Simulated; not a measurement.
## I(V) of Al(100) + 1 ML Cl (hollow) / vacuum / Al(100)

Aim: the current through Al(100) + 1 ML Cl (hollow) / vacuum / Al(100) against voltage, with the density solved under bias.

Program: an electronic-structure code. Level of theory: plane-wave DFT, PBE, PAW files; relaxation of a short slab with its outermost layers held, in the first sound run; inputs show where later runs differ. Results are calculated unless marked as measured.

### Step 1. The structure

The cell holds 9 atoms: 8 Al and 1 Cl. Cell: a = 2.862 Å, b = 2.862 Å, c = 32.491 Å, α = 90.0°, β = 90.0°, γ = 90.0°. It derives from Al. Vacuum lies along c.

### Step 2. Relaxing the junction's middle

The distances at the junction aren't known in advance. A short slab of four layers a side finds them cheaply; its lowest layers are held, and so are the top ones, which fixes the distance between the electrodes.

File input.yaml:

```yaml
crystal:
  lattice:
    - [2.862347037, 0.0, 0.0]
    - [0.0, 2.862347037, 0.0]
    - [0.0, 0.0, 32.4907913596]
  atoms:
    - { symbol: Al, position: [0.5, 0.5, 0.1846677089] }
    - { symbol: Al, position: [0.0, 0.0, 0.246961821] }
    - { symbol: Al, position: [0.5, 0.5, 0.3092559331] }
    - { symbol: Al, position: [0.0, 0.0, 0.3715500453] }
    - { symbol: Cl, position: [0.5, 0.5, 0.4130042944] }
    - { symbol: Al, position: [0.0, 0.0, 0.5361161003] }
    - { symbol: Al, position: [0.5, 0.5, 0.5984102124] }
    - { symbol: Al, position: [0.0, 0.0, 0.6607043246] }
    - { symbol: Al, position: [0.5, 0.5, 0.7229984367] }
kpoints:
  mp_grid: { grid: [9, 9, 1] }
hamiltonian:
  xc: pbe
scf:
  occupations: { method: fermi_dirac, width: 0.1 }
relax:
  f_tol: 0.03
  max_steps: 80
  constraints: [{ sites: [0, 1, 8, 7] }]
output:
  write_potential: true
  write_density: true
  volumetric_format: npy
```

Started as:

```bash
$ dft run input.yaml --threads 8 --pin off --max-ram 14336MiB --backend cpu --events-out ev --progress --plain --runs-dir out
```

Numbers of over 12 decimals in the logs are rounded to 6 here.

What it wrote:

```text
Engine: dft, aarch64-unknown-linux-gnu
Pseudopotentials: kind: paw
Pseudopotential: Al, paw, valence charge 3, recommended cutoff 420 eV (normal), Al.paw
Pseudopotential: Cl, paw, valence charge 7, recommended cutoff 420 eV (normal), Cl.paw
Functional definition: PBE
  parameter kappa = 0.804
  parameter beta = 0.066725
  exchange = pbe_x(kappa = kappa, mu = beta*pi^2/3)
  correlation = pbe_c(beta = beta)
Crystal: 9 atoms, lattice volume = 266.198 Å³
Basis set: ecut = 420 eV, 5201 PW (Γ), exchange–correlation on 40×40×450 points (8 copies of the dense FFT grid, shifted against one another)
Bands: 25, of which v1, the nominal top of the filled ones, is band 16 counted from 1 (15 counted from 0)
Symmetry: 8 space group operations
Space group: P4mm (ITA 99), of the structure as read, at distance tolerance 6.4e-5 Å
k-points: 15 of 81
Non-local potential: Al, projectors of the file, l = 0: 2, l = 1: 2, l = 2: 1
Non-local potential: Cl, projectors of the file, l = 0: 2, l = 1: 2, l = 2: 2
PAW form: soft (Blöchl's): semilocal exchange-correlation on the pseudo side does not see the compensation charge
PAW one-centre angular grid: Al, 110 points (default); XC on 64 Gauss nodes
PAW one-centre angular grid: Cl, 110 points (default); XC on 64 Gauss nodes
Initial density: superposition of atomic densities (neutral atoms: chi_scale 0, normalization atom), corrected by the library's trained network
Initial wavefunctions: pseudopotential atomic-orbital guess
Functional: x = pbe(κ = 0.804, μ = 0.219515), c = pbe(β = 0.066725)
SCF iter   1: F=—  HF=-5378.477625 eV  |F-HF|=—  |Δ(HF+E_count)|=         —  Δρ=5.48e-3  dr2=7.88e0  ethr=1.77e-3  ⟨swp⟩=9.5  Hψ=2554  notcnv=0  defer=2
preconditioner: auto → LDOS  [metal: Δε(μ)=0.067 eV  Ē_g=7.080 eV  σ=0.100 eV  W_gap=0.16  n_scr=18 (ndim 8)  ℏωp=12.3 eV  f_vac=0.324  D(μ)=3.89/eV (n_scr^D=16)  β→1.0]
SCF iter   2: F=—  HF=-5378.372733 eV  |F-HF|=—  |Δ(HF+E_count)|=   1.05e-1  Δρ=2.53e-3  dr2=5.74e-1  ethr=1.77e-3  ⟨swp⟩=2.8  Hψ=607  notcnv=0  defer=10
SCF iter   3: F=—  HF=-5378.358790 eV  |F-HF|=—  |Δ(HF+E_count)|=   1.39e-2  Δρ=6.03e-4  dr2=2.10e-2  ethr=1.77e-3  ⟨swp⟩=1.3  Hψ=375  notcnv=0  defer=10
SCF iter   4: F=—  HF=-5378.358526 eV  |F-HF|=—  |Δ(HF+E_count)|=   2.65e-4  Δρ=2.37e-4  dr2=2.62e-3  ethr=6.76e-5  ⟨swp⟩=1.3  Hψ=462  notcnv=0  defer=9
SCF iter   5: F=—  HF=-5378.358457 eV  |F-HF|=—  |Δ(HF+E_count)|=   6.85e-5  Δρ=6.85e-5  dr2=2.63e-4  ethr=8.46e-6  ⟨swp⟩=1.5  Hψ=397  notcnv=0  defer=9
SCF iter   6: F=-5378.358446 eV  HF=-5378.358456 eV  |F-HF|=1.01e-5  |Δ(HF+E_count)|=   1.10e-6  Δρ=2.13e-5  dr2=1.12e-5  ethr=7.26e-8  ⟨swp⟩=11.9  Hψ=3442  notcnv=0
SCF 1 converged in 6 iterations: F = -5378.358446 eV  dr2 = 1.12e-5
  greatest PAW one-centre occupation: 0.916 electrons in one spin orbital (limit 2), on the Cl atom at site 4 (counted from 0), in its partial waves of l = 0
relax step   1: F+E_penalty+E_count = -5378.35844585 eV  Δ(F+E_penalty+E_count) = +0.000e0 eV  max|allowed force component| = 1.893e0 eV/Å  Δτ_max = 0.0000 Å  (6 SCF iters, dr2 threshold 2.25e-5 eV, accepted)
Initial density: handed on by an earlier stage of this run
Initial wavefunctions: those handed on with the density
SCF iter   1: F=—  HF=-5378.621656 eV  |F-HF|=—  |Δ(HF+E_count)|=         —  Δρ=3.65e-3  dr2=1.48e0  ethr=3.10e-3  ⟨swp⟩=3.7  Hψ=1270  notcnv=0  defer=6
preconditioner: auto → LDOS  [metal: Δε(μ)=0.055 eV  Ē_g=7.028 eV  σ=0.100 eV  W_gap=0.14  n_scr=18 (ndim 8)  ℏωp=12.3 eV  f_vac=0.323  D(μ)=3.70/eV (n_scr^D=16)  β→1.0]
SCF iter   2: F=—  HF=-5378.585688 eV  |F-HF|=—  |Δ(HF+E_count)|=   3.60e-2  Δρ=1.78e-3  dr2=4.50e-2  ethr=3.10e-3  ⟨swp⟩=1.3  Hψ=501  notcnv=0  defer=8
SCF iter   3: F=—  HF=-5378.581852 eV  |F-HF|=—  |Δ(HF+E_count)|=   3.84e-3  Δρ=7.52e-4  dr2=6.51e-3  ethr=1.45e-4  ⟨swp⟩=2.3  Hψ=652  notcnv=0  defer=8
SCF iter   4: F=—  HF=-5378.581025 eV  |F-HF|=—  |Δ(HF+E_count)|=   8.28e-4  Δρ=1.33e-4  dr2=4.40e-4  ethr=2.10e-5  ⟨swp⟩=2.1  Hψ=464  notcnv=0  defer=8
SCF iter   5: F=-5378.580998 eV  HF=-5378.581033 eV  |F-HF|=3.53e-5  |Δ(HF+E_count)|=   8.20e-6  Δρ=3.86e-5  dr2=3.84e-5  ethr=3.23e-7  ⟨swp⟩=11.7  Hψ=3517  notcnv=0
SCF 2 converged in 5 iterations: F = -5378.580998 eV  dr2 = 3.84e-5
  greatest PAW one-centre occupation: 0.917 electrons in one spin orbital (limit 2), on the Cl atom at site 4 (counted from 0), in its partial waves of l = 0
relax step   2: F+E_penalty+E_count = -5378.58099769 eV  Δ(F+E_penalty+E_count) = -2.226e-1 eV  max|allowed force component| = 9.785e-1 eV/Å  Δτ_max = 0.1336 Å  (5 SCF iters, dr2 threshold 1.00e-4 eV, accepted)
SCF iter   1: F=—  HF=-5378.726037 eV  |F-HF|=—  |Δ(HF+E_count)|=         —  Δρ=5.10e-3  dr2=1.74e0  ethr=3.10e-3  ⟨swp⟩=4.7  Hψ=1490  notcnv=0  defer=8
preconditioner: auto → LDOS  [metal: Δε(μ)=0.098 eV  Ē_g=6.879 eV  σ=0.100 eV  W_gap=0.23  n_scr=18 (ndim 8)  ℏωp=12.3 eV  f_vac=0.323  D(μ)=2.87/eV (n_scr^D=14)  β→1.0]
SCF iter   2: F=—  HF=-5378.651822 eV  |F-HF|=—  |Δ(HF+E_count)|=   7.42e-2  Δρ=3.61e-3  dr2=1.58e-1  ethr=3.10e-3  ⟨swp⟩=2.5  Hψ=680  notcnv=0  defer=10
SCF iter   3: F=—  HF=-5378.634005 eV  |F-HF|=—  |Δ(HF+E_count)|=   1.78e-2  Δρ=1.37e-3  dr2=1.56e-2  ethr=5.08e-4  ⟨swp⟩=2.1  Hψ=780  notcnv=0  defer=10
SCF iter   4: F=—  HF=-5378.631273 eV  |F-HF|=—  |Δ(HF+E_count)|=   2.73e-3  Δρ=2.08e-4  dr2=1.24e-3  ethr=5.03e-5  ⟨swp⟩=2.1  Hψ=571  notcnv=0  defer=10
SCF iter   5: F=—  HF=-5378.631162 eV  |F-HF|=—  |Δ(HF+E_count)|=   1.11e-4  Δρ=5.16e-5  dr2=1.20e-5  ethr=4.00e-6  ⟨swp⟩=2.1  Hψ=532  notcnv=0  defer=10
SCF iter   6: F=-5378.631168 eV  HF=-5378.631169 eV  |F-HF|=6.28e-7  |Δ(HF+E_count)|=   6.53e-6  Δρ=1.51e-5  dr2=1.93e-6  ethr=3.88e-8  ⟨swp⟩=12.1  Hψ=3122  notcnv=0
SCF 3 converged in 6 iterations: F = -5378.631168 eV  dr2 = 1.93e-6
  greatest PAW one-centre occupation: 0.918 electrons in one spin orbital (limit 2), on the Cl atom at site 4 (counted from 0), in its partial waves of l = 0
relax step   3: F+E_penalty+E_count = -5378.63116821 eV  Δ(F+E_penalty+E_count) = -5.017e-2 eV  max|allowed force component| = 4.017e-1 eV/Å  Δτ_max = 0.1303 Å  (6 SCF iters, dr2 threshold 5.98e-5 eV, accepted)
[...]
relax step   4: F+E_penalty+E_count = -5378.65701005 eV  Δ(F+E_penalty+E_count) = -2.584e-2 eV  max|allowed force component| = 6.230e-2 eV/Å  Δτ_max = 0.0698 Å  (5 SCF iters, dr2 threshold 2.72e-5 eV, accepted)
SCF iter   1: F=—  HF=-5378.657127 eV  |F-HF|=—  |Δ(HF+E_count)|=         —  Δρ=2.31e-4  dr2=2.82e-3  ethr=3.68e-4  ⟨swp⟩=2.0  Hψ=714  notcnv=0  defer=15
preconditioner: auto → LDOS  [metal: Δε(μ)=0.033 eV  Ē_g=6.857 eV  σ=0.100 eV  W_gap=0.08  n_scr=18 (ndim 8)  ℏωp=12.3 eV  f_vac=0.323  D(μ)=3.58/eV (n_scr^D=16)  β→1.0]
SCF iter   2: F=—  HF=-5378.657037 eV  |F-HF|=—  |Δ(HF+E_count)|=   8.94e-5  Δρ=1.32e-4  dr2=8.75e-4  ethr=9.10e-6  ⟨swp⟩=1.1  Hψ=509  notcnv=0  defer=15
SCF iter   3: F=—  HF=-5378.656995 eV  |F-HF|=—  |Δ(HF+E_count)|=   4.25e-5  Δρ=3.92e-5  dr2=3.60e-5  ethr=2.82e-6  ⟨swp⟩=1.8  Hψ=450  notcnv=0  defer=15
SCF iter   4: F=—  HF=-5378.657279 eV  |F-HF|=—  |Δ(HF+E_count)|=   2.84e-4  Δρ=9.04e-6  dr2=1.28e-6  ethr=1.16e-7  ⟨swp⟩=1.9  Hψ=533  notcnv=0  defer=15
SCF iter   5: F=-5378.657279 eV  HF=-5378.657279 eV  |F-HF|=2.27e-8  |Δ(HF+E_count)|=   1.04e-7  Δρ=3.05e-6  dr2=4.39e-8  ethr=3.23e-10  ⟨swp⟩=10.9  Hψ=2739  notcnv=0
SCF 5 converged in 5 iterations: F = -5378.657279 eV  dr2 = 4.39e-8
relax step   5: F+E_penalty+E_count = -5378.65727942 eV  Δ(F+E_penalty+E_count) = -2.694e-4 eV  max|allowed force component| = 1.031e-2 eV/Å  Δτ_max = 0.0131 Å  (5 SCF iters, accepted)
NSCF: frozen V_eff on 15 k-points
the band table was solved once a step of the walk had ended and its energy, with any forces and stress, was formed, with the checks that follow a solve (2910 applications of the Hamiltonian). They found nothing against the state; the energy, forces and stress were not computed again (output.eigenvalues in the input reference)
WARN: The output density's exchange-correlation potential varies sharply where the density is thin. Do not read a vacuum level from v_tot or v_xc, or from such a field of the output density. On a cell that repeats whose density bears no net charge and no dipole along the vacuum's axis use v_es (v_loc + v_h of the components); under efield.dipole_correction with no amplitude use v_es + v_field, which holds any externa [...]
SCF converged after 5 iterations
Free energy (F): -5378.657279 eV
Harris-Foulkes:  -5378.657279 eV  (|F-HF|=2.27e-8)
Internal energy: -5378.541760 eV  (E = F + TS)
E sigma→0 (E₀):  -5378.599520 eV
Entropy (-TS):   -0.115519 eV (-12.835 meV/atom)
Fermi energy:    2.685140 eV
--- Per-component energies (eV) ---
  E_band       = -76.660682
  E_kinetic    = 339.091860
  E_local      = -10631.159450  (includes V_loc(G=0)·N_el)
  E_nonlocal   = 112.344799
  E_hartree    = 5239.096790
  E_xc         = -421.871250
  E_vxc        = -349.524233  (∫ρ·V_xc dr)
  E_paw        = -4397.381799  (= ΣΔE_a)
  E_vpaw       = -25.598710  (= ΣTr[D̂ρ^β])
  E_aug_tail   = 0.000075  (compensation charges beyond the density's cutoff)
  E_ewald      = 4381.337215
  E_smearing   = -0.115519  (= −TS)
  E_closure    = -0.000000  (closes the sum)
  Σ components = -5378.657279   (vs F -5378.657279, Δ=0.00e0)
--- Forces (eV/Å), atoms counted from 1 ---
  atom   1  Al     0.00000000     0.00000000     0.13814379
  atom   2  Al     0.00000000     0.00000000    -0.16576931
  atom   3  Al    -0.00000000     0.00000000    -0.00827835
  atom   4  Al     0.00000000     0.00000000     0.01031173
  atom   5  Cl     0.00000000     0.00000000    -0.00187817
  atom   6  Al    -0.00000000     0.00000000    -0.00461104
  atom   7  Al     0.00000000     0.00000000     0.00112673
  atom   8  Al    -0.00000000     0.00000000    -0.19778130
  atom   9  Al    -0.00000000     0.00000000     0.22872289
  max |Σ_I F_I| component: 1.30e-5 eV/Å
--- Band table (eV; the first three rows and the last of 15) ---
  k-point 0: bands = [... 12 lower, 0.6709, 3.2424, 4.1303, 5.6579, 6.4105, 6.8326, 7.4700, 7.5370, ... 5 higher]
  k-point 1: bands = [... 12 lower, 0.8768, 3.4799, 4.3089, 5.2871, 5.7497, 5.9824, 6.5317, 6.6451, ... 5 higher]
  k-point 2: bands = [... 12 lower, 1.4752, 2.3638, 2.7236, 3.7148, 3.8682, 4.1351, 4.8740, 5.8423, ... 5 higher]
  k-point 14: bands = [... 12 lower, 1.6028, 1.8410, 2.2963, 2.3521, 2.5715, 2.9851, 3.1905, 3.2620, ... 5 higher]
--- Relaxed structure (5 steps of the walk, 5 accepted, 0 SCFs on fresh bases) ---
  F+E_penalty+E_count = -5378.65727942 eV   max|allowed force component| = 1.031e-2 eV/Å
  atoms:
    - { symbol: Al, position: [0.5, 0.5, 0.1846677089] }
    - { symbol: Al, position: [0.0, 0.0, 0.246962] }
    - { symbol: Al, position: [0.5, 0.5, 0.306723] }
    - { symbol: Al, position: [0, 0.0, 0.365298] }
    - { symbol: Cl, position: [0.5, 0.5, 0.415822] }
    - { symbol: Al, position: [0, 0.0, 0.529834] }
    - { symbol: Al, position: [0.5, 0.5, 0.594146] }
    - { symbol: Al, position: [0.0, 0.0, 0.660704] }
    - { symbol: Al, position: [0.5, 0.5, 0.722998] }
```

It took 6.3 s on 8 threads of Arm Neoverse V2, shared host; peak memory 0.65 GiB; 43 s of CPU time.

This run has no spin polarisation although its electron count is odd.

The steps of the relaxation:

| step | energy less that of the first step (eV) | largest force component (eV/Å) |
| --- | --- | --- |
| 1 | 0.0000 | 1.8926 |
| 2 | -0.2226 | 0.9785 |
| 3 | -0.2727 | 0.4017 |
| 4 | -0.2986 | 0.0623 |
| 5 | -0.2988 | 0.0103 |

Forces are held to the 8 operations that the run works with; a distortion that breaks them can't arise in this run.

The atoms that moved most (Å):

| atom | dx | dy | dz | length |
| --- | --- | --- | --- | --- |
| Al6 | 0.000 | 0.000 | -0.204 | 0.204 |
| Al4 | 0.000 | 0.000 | -0.203 | 0.203 |
| Al7 | 0.000 | 0.000 | -0.139 | 0.139 |
| Cl5 | 0.000 | 0.000 | 0.092 | 0.092 |
| Al3 | 0.000 | 0.000 | -0.082 | 0.082 |

Numbers from this step:

```
free energy             : -5378.6573 eV
energy at zero smearing : -5378.5995 eV
Fermi energy            : 2.685 eV
```

The largest force component on a free atom ends at 0.010 eV/Å, under the tolerance of 0.03, after 5 steps.

(Part 1 of 2 ends here.)

[Logs are printed without paths, hosts, clocks, repeated set-up lines and the standing remarks that a program may print on its own settings, such as how far it seeks lower states.]

[Hosts, paths, dates, database ids (printed as entryN), source tags and the programs' standing remarks are cut or masked in the printed files.]
